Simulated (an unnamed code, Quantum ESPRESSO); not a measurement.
## AlN (001), zinc blende: a film clamped to its substrate

A thin film takes the in-plane lattice of its substrate and is free along the normal. How do the free axis and the stress follow the misfit? The strained cell has c along the film normal; unstrained it is a = 3.0947 Å, b = 3.0947 Å, c = 4.3766 Å, α = 90.00°, β = 90.00°, γ = 90.00°, with 4 atoms.

Calculated with Quantum ESPRESSO 7.5, PBEsol, PseudoDojo 0.4.1 norm-conserving potentials, cutoff 1170 eV, Fermi–Dirac smearing 0.02 eV, k-mesh 9×9×6, no spin polarisation, no spin-orbit coupling.

Relaxed positions at 0 %:

```
atom       x       y       z
  Al  0.0000  0.0000  0.0000
  Al  0.5000  0.5000  0.5000
   N  0.5000  0.0000  0.7500
   N  0.0000  0.5000  0.2500
```

| ε∥ (%) | a (Å) | c (Å) | ε⊥ (%) | σ (GPa, tension positive) |
| --- | --- | --- | --- | --- |
| −3 | 3.0019 | 4.5105 | 3.059 | −9.42 |
| −2 | 3.0328 | 4.4681 | 2.090 | −5.99 |
| −1 | 3.0638 | 4.4235 | 1.071 | −2.86 |
| 0 | 3.0947 | 4.3766 | 0.000 | −0.01 |
| 1 | 3.1257 | 4.3274 | −1.124 | 2.58 |
| 3 | 3.1876 | 4.2204 | −3.570 | 7.05 |

**Question.** A film of this kind shows the reflection with d = c/4 at 2θ = 92.223° (Cu Kα1, λ = 1.5406 Å). What are its in-plane strain and stress?

Least squares with y = y0 + y1 ε + y2 ε² (ε in %) gives ε⊥ = 0.001 + (−1.1037) ε + (−0.0285) ε² and σ = −0.01 + (2.741) ε + (−0.131) ε² GPa. The linear terms put the ratio of free to applied strain at −1.104 and the biaxial modulus at 274 GPa.

Bragg's law gives c = 4λ/(2 sin θ) = 4.2753 Å, so ε⊥ = −2.314 %. Solving the quadratic for the root near zero gives ε∥ = 1.99 % and σ = 4.94 GPa. The run was made at +2 % and its stress is 4.93 GPa.

For a cubic crystal strained in (001), ε⊥/ε∥ = −R with R = 2C12/C11, the modulus is C11 + C12 − 2C12²/C11 = C11(1 + R/2 − R²/2), so C11 = 291 GPa and C12 = 160 GPa.

The negative ε² term means that the crystal stiffens in compression and softens in tension.

The same fit over all rows at other levels or in other programs gives the strain ratio = −1.109 with PBEsol (Quantum ESPRESSO, GBRV), −1.116 with LDA (Quantum ESPRESSO, GBRV) and −1.107 with PBEsol (unnamed code).

Measured cost of this study's runs, whether or not they are used above (AlN), on shared hosts:

| program | run | level | atoms | k-mesh | cutoff | hardware | runs | wall time |
| --- | --- | --- | --- | --- | --- | --- | --- | --- |
| unnamed code | cell relaxation | PBEsol | 2 | 11×11×11 | 600 eV | 8 threads of Arm Neoverse N1 | 1 | 2.4 s |
| unnamed code | cell relaxation and bands | PBEsol | 4 | 9×9×6 | 600 eV | 8 threads of Arm Neoverse N1 | 7 | 4.8 to 7.2 s each |

[Logs are printed without paths, hosts, clocks, repeated set-up lines and the standing remarks that a program may print on its own settings, such as how far it seeks lower states.]
